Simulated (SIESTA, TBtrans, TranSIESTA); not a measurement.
# Green-function transport: Cu(111) with the stacking steps -, first of a series, part 5 of 5

How does the conductance change along a series of junctions, the first being Cu(111) with the stacking steps -? The current runs along the third cell vector; the first and last atoms are layers of the leads.

SIESTA 5.4.2, TranSIESTA 5.4.2 and TBtrans 5.4.2; PBE, numerical atomic orbitals (DZP), PseudoDojo norm-conserving files converted to PSML; Green functions with half-infinite leads (the session's first sound run).

So far, transmission at the Fermi level: step 4 (T(E) at 0 V, 14 atoms, case reversed stacking steps 1) 0.760; step 8 (15 atoms, case reversed stacking steps 3) 0.763; step 10 (17 atoms, case reversed stacking steps 4) 0.754; step 12 (19 atoms, case reversed stacking steps 5) 0.761; step 14 (20 atoms, case reversed stacking steps 7) 0.768.

In doubt: a PseudoDojo file used here is known to give poor structures and forces (steps 4, 6, 8, 10, 12, 14, 15, 16), which bears on pressures, cells, forces and phonons.

### Step 15. Self-consistent junction, 0 V, 22 atoms, case reversed stacking steps 8

This step: PBE, numerical atomic orbitals (DZP), PseudoDojo norm-conserving files converted to PSML; open system by non-equilibrium Green functions (TranSIESTA 5.4.2).

System of this step: Cu(111) with the stacking steps - - - - - - - -. The cell holds 22 atoms: 22 Cu. Cell: a = 2.574 Å, b = 2.574 Å, c = 46.234 Å, α = 90.0°, β = 90.0°, γ = 60.0°. Regions: left electrode layer, 3 atoms (3 Cu); scattering region, 16 atoms (16 Cu); right electrode layer, 3 atoms (3 Cu). The structure's axis is c.

Changed here: reversed stacking steps 8.

Contents of DEV.fdf:

```
SystemLabel DEV
NumberOfAtoms 22
NumberOfSpecies 1
%block ChemicalSpeciesLabel
  1 29 Cu
%endblock ChemicalSpeciesLabel
LatticeConstant 1.0 Ang
%block LatticeVectors
  2.573869 0.000000 0.000000
  1.286934 2.229036 0.000000
  0.000000 0.000000 46.234210
%endblock LatticeVectors
AtomicCoordinatesFormat Ang
%block AtomicCoordinatesAndAtomicSpecies
  0.000000 0.000000 1.050777 1
  1.286934 0.743012 3.152332 1
  2.573869 1.486024 5.253887 1
  0.000000 0.000000 7.355442 1
  1.286934 0.743012 9.456997 1
  2.573869 1.486024 11.558552 1
  1.286934 0.743012 13.660107 1
  0.000000 0.000000 15.761662 1
  2.573869 1.486024 17.863217 1
  1.286934 0.743012 19.964772 1
  0.000000 0.000000 22.066327 1
  2.573869 1.486024 24.167882 1
  1.286934 0.743012 26.269437 1
  0.000000 0.000000 28.370992 1
  1.286934 0.743012 30.472547 1
  2.573869 1.486024 32.574102 1
  0.000000 0.000000 34.675657 1
  1.286934 0.743012 36.777212 1
  2.573869 1.486024 38.878767 1
  0.000000 0.000000 40.980322 1
  1.286934 0.743012 43.081877 1
  2.573869 1.486024 45.183432 1
%endblock AtomicCoordinatesAndAtomicSpecies
XC.Functional GGA
XC.Authors PBE
PAO.BasisSize DZP
PAO.EnergyShift 0.01 Ry
PAO.SplitNorm 0.15
Mesh.Cutoff 300 Ry
ElectronicTemperature 300 K
Spin non-polarized
MaxSCFIterations 200
SCF.MustConverge true
SCF.DM.Tolerance 0.002
SCF.H.Tolerance 0.03 eV
TS.SCF.DM.Tolerance 0.0001
TS.SCF.H.Tolerance 2.205e-04 Ry
SCF.Mixer.Method Pulay
SCF.Mixer.Weight 0.05
SCF.Mixer.History 10
WriteMullikenPop 1
%block kgrid.MonkhorstPack
  10 0 0 0.0
  0 10 0 0.0
  0 0 2 0.0
%endblock kgrid.MonkhorstPack
%block TS.Elecs
  Left
  Right
%endblock TS.Elecs
%block TS.Elec.Left
  HS ELEC.TSHS
  DM-init bulk
  chemical-potential Left
  semi-inf-direction -A3
  electrode-position 1
  bulk true
  Eta 0.0001 eV
  Out-of-core true
  tbt.Out-of-core false
%endblock TS.Elec.Left
%block TS.Elec.Right
  HS ELEC.TSHS
  DM-init bulk
  chemical-potential Right
  semi-inf-direction +A3
  electrode-position end -1
  bulk true
  Eta 0.0001 eV
  Out-of-core true
  tbt.Out-of-core false
%endblock TS.Elec.Right
%block TS.ChemPots
  Left
  Right
%endblock TS.ChemPots
%block TS.ChemPot.Left
  mu V/2
  contour.eq
    begin
      C-Left
      T-Left
    end
%endblock TS.ChemPot.Left
%block TS.Contour.C-Left
  part circle
  from -130.0 eV + V/2 to -10 kT + V/2
  points 40
  method g-legendre
%endblock TS.Contour.C-Left
%block TS.Contour.T-Left
  part tail
  from prev to inf
  points 10
  method g-fermi
%endblock TS.Contour.T-Left
%block TS.ChemPot.Right
  mu -V/2
  contour.eq
    begin
      C-Right
      T-Right
    end
%endblock TS.ChemPot.Right
%block TS.Contour.C-Right
  part circle
  from -130.0 eV - V/2 to -10 kT - V/2
  points 40
  method g-legendre
%endblock TS.Contour.C-Right
%block TS.Contour.T-Right
  part tail
  from prev to inf
  points 10
  method g-fermi
%endblock TS.Contour.T-Right
TS.Elecs.Neglect.Principal true
TS.Contours.Eq.Pole 2.5 eV
%block TS.Contours.nEq
  neq
%endblock TS.Contours.nEq
%block TS.Contour.nEq.neq
  part line
  from -|V|/2 - 5 kT to |V|/2 + 5 kT
  delta 0.02 eV
  method mid-rule
%endblock TS.Contour.nEq.neq
Diag.ParallelOverK true
SaveElectrostaticPotential true
DM.UseSaveDM true
SolutionMethod transiesta
TS.Voltage 0 eV
TS.SCF.dQ.Converge false
TS.Contours.nEq.Eta 0.005 eV
```

On the command line:

```sh
> OMP_NUM_THREADS=1 mpirun -n 4 siesta DEV.fdf > s6.scf0.out
```

The program printed:

```text
[...]
initatomlists: Number of atoms, orbitals, and projectors:     22   418   396
siesta: k-grid: Number of k-points = 116
ts: Voltage                                         =    0.0000 Volts
Attempting to read DM, EDM from TSDE file... Failed...
Attempting to read DM from file... Failed...
InitMesh: MESH = 24 x 24 x 486 = 279936
[...]
iscf     Eharris(eV)        E_KS(eV)     FreeEng(eV)     dDmax    Ef(eV) dHmax(eV)
[...]
ts-scf:   50  -122222.790882  -122222.791543  -122222.791543  0.000298 -2.582467  0.015132
[...]
ts-scf:   52  -122222.794331  -122222.794816  -122222.794816  0.000114 -2.582467  0.002352
ts-q:   303.765    56.763     0.237    56.763     0.237  0.141E-02
ts-scf:   53  -122222.794868  -122222.794845  -122222.794845  0.000057 -2.582467  0.002483
[...]
SCF Convergence by DM+H criterion
max |DM_out - DM_in|         :     0.0000570551
max |H_out - H_in|      (eV) :     0.0024827923
     Q(TS) - Q(dev)          :     0.0014113464
SCF cycle converged after 53 iterations
Total charge                  [Q]  :    418.00141
Excess charge                [dQ]  :  1.41135E-03
siesta:         Total = -113483.258206
siesta:         Fermi =      -2.582467
Job completed
```

Elapsed: 10 min, on 4 MPI ranks of Arm Neoverse V1, shared host; peak memory 0.94 GiB.

The open region is not held to a fixed charge; it ends 0.0014 electron over neutrality, which is small.

### Step 16. T(E) at 0 V, 22 atoms, case reversed stacking steps 8

This step: PBE, numerical atomic orbitals (DZP), PseudoDojo norm-conserving files converted to PSML; open system by non-equilibrium Green functions (TBtrans 5.4.2).

Contents of TBT.fdf:

```
TS.Voltage 0 eV
%block TBT.k
  20 0 0 0.0
  0 20 0 0.0
  0 0 1 0.0
%endblock TBT.k
%block TBT.Contour.line
  from -1.02 eV to 1.02 eV
  delta 0.04 eV
  method mid-rule
%endblock TBT.Contour.line
TBT.T.Bulk true
TBT.DOS.Gf true
TBT.T.Eig 0
TBT.Elecs.Eta 0.0001 eV
%include DEV.fdf
```

On the command line:

```sh
> OMP_NUM_THREADS=1 mpirun -n 4 tbtrans TBT.fdf > s6.tbt0.out
```

The program printed:

```text
[set-up: chosen lines alone; mixer, timer, moment and ruler lines and repeats of a warning are left out throughout]
                           *  WELCOME TO TBtrans  *
reinit: Reading from file TBT.fdf
reinit: System Label: DEV
tbt: Number of transport k-points = 202
tbt: Electronic temperature (reference)             =  300.0000 K
tbt: No applied bias
tbt:           >> Electrodes <<
tbt: >> Left
tbt:   Chemical shift                               =    0.000000 eV
tbt:   Electronic temperature                       =  300.000000 K
[...]
tbt:   Electronic temperature                       =  300.000000 K
tbt:   Electrode self-energy imaginary Eta          =  0.1000E-03 eV
ts:              >> TBtrans contour <<
 Left principal cell is perfect!
 Right principal cell is perfect!
Region (16): [A]-device
  [ 4 -- 19 ]
  [ 1 -- 3 ]
  [ 4 -- 6 ]
  [ 20 -- 22 ]
  [ 17 -- 19 ]
Region (6): [TRI] device region
tbt: [memory] sum of electrode and sparse: 6.670 MB
tbt: Estimated file size of DEV.TBT.nc: 16.557 MB
[...]
Currents (ensure entire Fermi function window):
Left -> Right, V [V] / I [A]:  0.00000     V /  0.00000     A
Left -> Right, V [V] / P [W]:  0.00000     V /  0.00000     W
```

It took 71 s on 4 MPI ranks; peak memory 0.22 GiB.

One spin. Transmission against energy, zero at the Fermi level:

```csv
energy (eV),transmission
-1.000,0.552
-0.960,0.556
-0.880,0.623
-0.840,0.653
-0.800,0.640
-0.720,0.655
-0.680,0.661
-0.640,0.669
-0.600,0.695
-0.560,0.686
-0.520,0.653
-0.440,0.663
-0.400,0.675
-0.360,0.671
-0.280,0.707
-0.240,0.765
-0.200,0.790
-0.160,0.793
-0.120,0.781
-0.080,0.772
-0.040,0.755
0.000,0.758
0.040,0.773
0.080,0.772
0.120,0.770
0.200,0.761
0.240,0.768
0.280,0.773
0.360,0.775
0.400,0.772
0.440,0.774
0.520,0.783
0.560,0.789
0.600,0.856
0.640,0.833
0.680,0.835
0.720,0.835
0.800,0.837
0.840,0.836
0.880,0.836
0.960,0.823
1.000,0.825
```

The conductance is 0.764 G0, within 0.5 % of that of the case reversed stacking steps 1. Per area that is a resistance of 9.7e-4 Ω µm², or 0.0465 fΩ m² once the contact resistance of the lead's 0.8022 channels (thermal mean) is taken off.

### Step 17. The series together

Results by setting:

```csv
case,conductance (G₀)
reversed stacking steps 1,0.7612
reversed stacking steps 2,0.7836
reversed stacking steps 3,0.7653
reversed stacking steps 4,0.7562
reversed stacking steps 5,0.7634
reversed stacking steps 7,0.7721
reversed stacking steps 8,0.7637
```

The runs together. Table of transmission by energy, zero at the Fermi level:

```csv
energy (eV),reversed stacking steps 1,reversed stacking steps 2,reversed stacking steps 3,reversed stacking steps 5,reversed stacking steps 7,reversed stacking steps 8
-1.000,0.556,0.558,0.566,0.585,0.569,0.552
-0.920,0.570,0.579,0.607,0.599,0.585,0.586
-0.800,0.639,0.667,0.650,0.639,0.654,0.640
-0.720,0.651,0.672,0.650,0.652,0.649,0.655
-0.600,0.661,0.678,0.653,0.669,0.672,0.695
-0.520,0.651,0.666,0.644,0.664,0.683,0.653
-0.400,0.658,0.677,0.670,0.692,0.685,0.675
-0.320,0.671,0.692,0.702,0.712,0.685,0.704
-0.200,0.747,0.780,0.792,0.751,0.763,0.790
-0.120,0.761,0.792,0.784,0.757,0.794,0.781
0.000,0.760,0.783,0.763,0.761,0.768,0.758
0.120,0.771,0.782,0.765,0.791,0.770,0.770
0.200,0.762,0.766,0.757,0.780,0.756,0.761
0.320,0.770,0.767,0.765,0.769,0.768,0.775
0.400,0.774,0.768,0.768,0.763,0.780,0.772
0.480,0.786,0.777,0.779,0.782,0.807,0.791
0.600,0.857,0.845,0.850,0.854,0.846,0.856
0.720,0.841,0.832,0.839,0.837,0.835,0.835
0.800,0.844,0.833,0.840,0.841,0.838,0.837
0.880,0.845,0.835,0.840,0.842,0.841,0.836
1.000,0.831,0.822,0.825,0.823,0.823,0.825
```

### Step 18. The series

This step: conductance over a series of junctions (SIESTA post-processed).

The members are gathered to read the trend.

Table of conductance by reversed stacking steps:

```csv
reversed stacking steps,"conductance (G0 = 2e²/h, a cell)"
1.00,0.761
2.00,0.784
3.00,0.765
4.00,0.756
5.00,0.763
7.00,0.772
8.00,0.764
```

### Step 19. What came out

```json
{
 "conductance, reversed stacking steps 1": "0.761 G₀",
 "conductance, reversed stacking steps 8": "0.764 G₀"
}
```

The conductance goes from 0.761 to 0.764 G0 as the reversed stacking steps goes from 1 to 8, hardly changing. In the case reversed stacking steps 1 the junction passes 95 % of what the lead's channels allow, close to ballistic. The geometry stands as built, unrelaxed. The transverse mesh and the energy step were not refined, so the conductance is not shown to be converged. TranSIESTA warns that the electrodes have fewer than the 20 k-points along the current that it recommends. Of the session's 25 records, 9 are not shown: repeated electrode runs and relaxations, cycles of the same form as earlier ones, some side tests of settings, or summaries that rest on unsound runs.

[Logs are printed without paths, hosts, clocks, repeated set-up lines and the standing remarks that a program may print on its own settings, such as how far it seeks lower states.]

[Hosts, paths, dates, database ids (printed as entryN), source tags and the programs' standing remarks are cut or masked in the printed files.]

[The hand estimate by Mott's formula is printed only where it lies within 25 % of the full integral.]
